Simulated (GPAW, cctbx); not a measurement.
# CO2: deformation density and structure factors from DFT

Question: by how much does bonding change the X-ray structure factors of CO2, how firmly does DFT give the change, and what does a routine refinement make of it?

The structure was built from the rutile structure type, with a starting volume within about 10 % of a database entry's, and then relaxed; it need not be the stable form. All numbers below are calculated.

### 1. Relax the structure

The density hangs on the geometry, so cell and atoms are relaxed first, with the symmetry held. The cutoff is set higher than for the density because stress converges slowly with plane waves.

Settings: GPAW 26.7.0, PBE, 900 eV, 5×3×3 k-points (along the axes of the calculation cell), Fermi–Dirac width 0.05 eV, BFGS to 0.03 eV/Å.

```text
cell
1.0
     0.000000000    0.000000000    2.910054710
     4.409173803    0.000000000    0.000000000
     0.000000000    4.409173803    0.000000000
C O
2 4
Direct
0.000000000 0.000000000 0.000000000
0.500000000 0.500000000 0.500000000
0.000000000 0.304000000 0.304000000
0.000000000 0.696000000 0.696000000
0.500000000 0.196000000 0.804000000
0.500000000 0.804000000 0.196000000
```

```console
$ OMP_NUM_THREADS=1 mpirun -n 4 gpaw python run.py > gpaw.log
```

```text
BFGS:    0      -29.846186        3.509593
BFGS:    1      -30.222943        3.704777
BFGS:    2      -31.278385        4.227131
BFGS:    3      -32.228776        4.595761
...
BFGS:   23      -38.345340        0.262578
BFGS:   24      -38.355612        0.116631
BFGS:   25      -38.357294        0.023003
cell  2.1440 5.5405 5.5405  90.00 90.00 90.00
volume 65.814 A^3, largest force 0.013 eV/A, largest stress 0.11 GPa
```

The cell moved far, while the k-mesh and basis were chosen for the start, so the final shape may be somewhat biased.

After 25 steps the volume has changed by +16.3 % and the energy by -8.511 eV; the largest stress left is 0.11 GPa. It took 97 s on 4 cores of AMD EPYC 7B13 (Zen 3) (shared host), peak memory 1 GiB.

Relaxed structure: P4_2/mnm (no. 136), a = 5.5405 Å, b = 5.5405 Å, c = 2.1440 Å, α = 90.00°, β = 90.00°, γ = 90.00°.

| atom | mult. | x | y | z |
| --- | --- | --- | --- | --- |
| O1 | 4 | 0.3717 | 0.3717 | 0 |
| C1 | 2 | 0 | 0 | 0 |

### 2. The all-electron density

X-rays see the whole electron density, so the PAW density is rebuilt with its core regions. Subtracting spherical free atoms from the same code cancels the cores and leaves the deformation density Δρ, the part due to bonding.

Settings: PBE, 550 eV, 9×4×4 k-points (along the axes of the calculation cell), Fermi–Dirac width 0.05 eV; primitive cell of 6 atoms.

```console
$ OMP_NUM_THREADS=1 mpirun -n 4 gpaw python run.py > gpaw.log
```

```text
|iter:   1|       0s |  -40.424995 | +0.21 |       |
|iter:   2|       1s |  -39.595496 | -1.77 | -0.85 |
|iter:   3|       1s |  -37.540152 | -1.07 | -0.91 |
...
|iter:   7|       3s |  -37.536999c| -5.85 | -3.17 |
|iter:   8|       4s |  -37.537000c| -7.23 | -3.95 |
|iter:   9|       4s |  -37.537000c| -7.70c| -4.78c|
```

```text
grid (24, 60, 60)  electrons 44.000  moved by bonding 1.307 e
deformation density beyond 0.5 A of the nuclei: max 0.393, min -0.355 e/A^3
atom        x       y       z   Voronoi charge  moment
O 1    0.0000  0.3717  0.3717     -0.142       0.00
O 2    0.0000  0.6283  0.6283     -0.142       0.00
O 3    0.5000  0.1283  0.8717     -0.142       0.00
O 4    0.5000  0.8717  0.1283     -0.142       0.00
C 5    0.0000  0.0000  0.0000      0.285       0.00
C 6    0.5000  0.5000  0.5000      0.285       0.00
mean inner potential of superposed free atoms 9.838 V
total magnetic moment 0.000 muB
```

Deformation density in a plane through the shortest contact of the O atom at the origin, in 0.01 e/Å³ (clipped at ±99); x from -1.6 to 3.1 Å, y from 2.4 down to -2.4 Å:

```text
 23   3  -8  -6  19  30   3  -8  -7  -3   1   3   1  -1  -3  -5
 33   8  -8  -7  12  21  -2  -4  -6  -4  18  14   5   0  -1  -2
  .   .  30  21   .   .   .  29  22   .   .  23   2  -1  -1  -1
  .   .  20  12   .   .   .  14   9   .   .  -8  -7  -5  -2  -1
  4  -7  -8  -7  13  33   8 -11  -8  22  36   5  -8  -8  -4   3
 -1  -4  -7  -8   3   .  -3   0  -1   3   .  -5   4   4   .   .
 -1  -2  -1   1   .   .   .  37  28   .   .   .  33  27   .   .
 -2  -1   2   8  30   . -11   5   1  -2   .  -1   0   0   .   .
 -3  -2   0   3   5   1  -5  -8  -7  14  38  11 -11  -9  18  32
 -9  -6  -3  -1   0  -1  -3  -5  -7   .   .   .  14  10   .   .
-26 -14  -6  -3  -2  -1  -1   0   5   .   .   .  31  24   .   .
  . -15  -8  -4  -3  -2  -1   1   7  18  13  -6  -5  -5   4  23
 -2  -7  -9  -7  -5  -4  -3  -1   1   3   0  -4  -8  -8  12  34
```

Atoms in or within 0.15 Å of the plane: O (1.6, -1.5), O (0.0, 0.0), O (-1.6, 1.5), O (2.9, 0.0), O (1.4, 1.5), C (3.0, -1.5), C (1.5, 0.0), C (-0.1, 1.5) Å. Dots mark points within about 0.45 Å of a nucleus; large values next to them are atomic features.

O gains most (-0.14 e) and C loses most (+0.28 e), as electronegativity suggests. Such charges fall far short of formal ones, since overlapping free atoms already put density on their neighbours. Along the shortest contact from the O atom at the map's origin, O–C at 1.47 Å, Δρ is +0.37 e/Å³ at the midpoint and highest, +0.39, 0.62 Å from O (points within 0.5 Å of a nucleus left out): a bond charge, the mark of covalency, pulled towards O. At the midpoints of other shortest contacts it is -0.13 (O–O, 2.01 Å) and -0.13 (C–C, 2.14 Å) e/Å³. Point values carry grid noise of about 0.01 e/Å³. The run needed 9 iterations, 9.2 s.

### 3. From the density to structure factors

The Fourier components of Δρ, added to those of the free atoms, give the static X-ray structure factors; the Mott–Bethe relation turns them into the Fourier components V of the potential that fast electrons feel.

```text
static structure factors of the conventional cell: F in electrons, V (Mott-Bethe) in volts
   h  k  l      d  |F| table  |F| free   |F| DFT   change   |V| free  |V| DFT  change %
   1  1  0  3.9177    22.455    22.354    22.324   -0.030     5.332    5.364      0.6
   2  0  0  2.7702     6.695     6.700     6.508   -0.192     2.130    2.233      4.8
   2  1  0  2.4778    16.126    16.020    16.657    0.637     3.014    2.741     -9.0
   1  0  1  1.9995     7.417     7.329     7.995    0.666     0.788    0.602    -23.5
   2  2  0  1.9589     5.822     5.839     5.894    0.055     1.661    1.646     -0.9
   1  1  1  1.8808     9.512     9.467     9.906    0.438     1.771    1.663     -6.1
   3  1  0  1.7521     3.669     3.620     3.670    0.050     0.210    0.200     -5.1
   2  1  1  1.6213     5.322     5.337     5.428    0.091     1.386    1.370     -1.2
   3  2  0  1.5367     9.976     9.961    10.406    0.445     1.844    1.771     -4.0
   2  2  1  1.4462    14.117    14.113    14.273    0.160     2.597    2.574     -0.9
   3  0  1  1.3993    14.493    14.513    14.829    0.316     2.927    2.884     -1.5
   4  0  0  1.3851     9.214     9.206     9.155   -0.051     1.428    1.435      0.5
   3  1  1  1.3567     6.300     6.307     6.260   -0.047     1.151    1.157      0.5
   4  1  0  1.3438     0.773     0.774     0.616   -0.158     0.141    0.161     14.1
```

The largest X-ray change is +0.67 e on 101, 9.1 % of |F|. For electrons V goes as (Z − F)/g², so a change of F counts against Z − F, which is small at low angle and wherever the atoms' terms cancel: |V| of 101 moves by -23.5 % (0.79 to 0.60 V) against +9.1 % in |F|. The tabulated Hartree–Fock atoms differ from the free DFT atoms by up to 0.11 e, so the choice of reference atom matters too.

### 4. Which functional?

The same geometry is run with other functionals, to see whether the bonding signal is larger than the spread between approximations. Free atoms are LDA for LDA and PBE otherwise; meta-GGAs and hybrids keep PBE cores. Any other changed setting is in the row's label.

```
   run  ΔF 101 (e)  ΔF 210 (e)  ΔF 320 (e)  q(O) (e)  moved (e)   time
   PBE      +0.666      +0.637      +0.445    -0.142      1.307  9.2 s
   LDA      +0.636      +0.605      +0.453    -0.139      1.246  9.1 s
r2SCAN      +0.764      +0.683      +0.475    -0.165      1.413   17 s
```

At the base's settings ΔF(101) spans +0.636 to +0.764 e, a spread of 19 % of the PBE value; over the three listed reflections the spread is at most 19 %, so sign and size hold across the functionals. Times are from shared hosts.

### 5. What a spherical-atom refinement makes of it

Routine crystallography fits spherical atoms. To see the bias, intensities are simulated from tabulated atoms plus the DFT change ΔF, so that bonding alone can misfit (2812 reflections of the full sphere, merged to the counts below, to 0.45 Å, 1.5 % proportional noise plus counting noise, assumed isotropic U as listed, Δρ smeared by the mean U) and refined with cctbx over different ranges.

| range | data | R1 | GooF | U O1 (true 0.0068) | U C1 (true 0.0072) | largest shift (Å) | Δρ max, min (e/Å³) |
| --- | --- | --- | --- | --- | --- | --- | --- |
| all data | 235 | 0.0174 | 4.42 | 0.0069 | 0.0073 | 0.0009 | 0.41, -0.34 |
| low resolution, d > 0.84 | 43 | 0.0243 | 8.69 | 0.0083 | 0.0099 | 0.0002 | 0.20, -0.38 |
| high order, d < 0.75 | 178 | 0.0108 | 1.76 | 0.0069 | 0.0074 | 0.0007 | 0.13, -0.19 |
| occupancies free, d > 0.7 | 69 | 0.0220 | 7.55 | 0.0075 | 0.0065 | 0.0013 | 0.29, -0.26 |

With all data GooF is 4.42, so the misfit of spherical atoms stands above the noise; the top residual peak lies 0.37 Å from O and 1.74 Å from C. No U is off by more than 3 s.u. at low resolution. With O1 held at 1 and the scale free, the other occupancies refine to C1 0.963(0.016), within three s.u. of full.

### 6. Answer

Bonding moves 1.31 e in the primitive cell of CO2 and changes the structure factors of the conventional cell in the table above by at most 0.67 e (101, 9.1 %), and among reflections above 2 % of the strongest by up to 20.4 % (410). The shortest bond, O–C, has Δρ = +0.37 e/Å³ at its midpoint, a covalent bond charge. At the base's settings ΔF(101) spans +0.636 to +0.764 e, a spread of 19 % of the PBE value; over the three listed reflections the spread is at most 19 %, so sign and size hold across the functionals. With all data GooF is 4.42, so the misfit of spherical atoms stands above the noise. Limits: static density, frozen cores, no spin–orbit coupling.

[Outputs are excerpts: Python notices, other lines and further rows are left out; steps that failed or that the build refused (PBEsol, TPSS) are not shown.]

[Logs are printed without paths, hosts, clocks, repeated set-up lines and the standing remarks that a program may print on its own settings, such as how far it seeks lower states.]
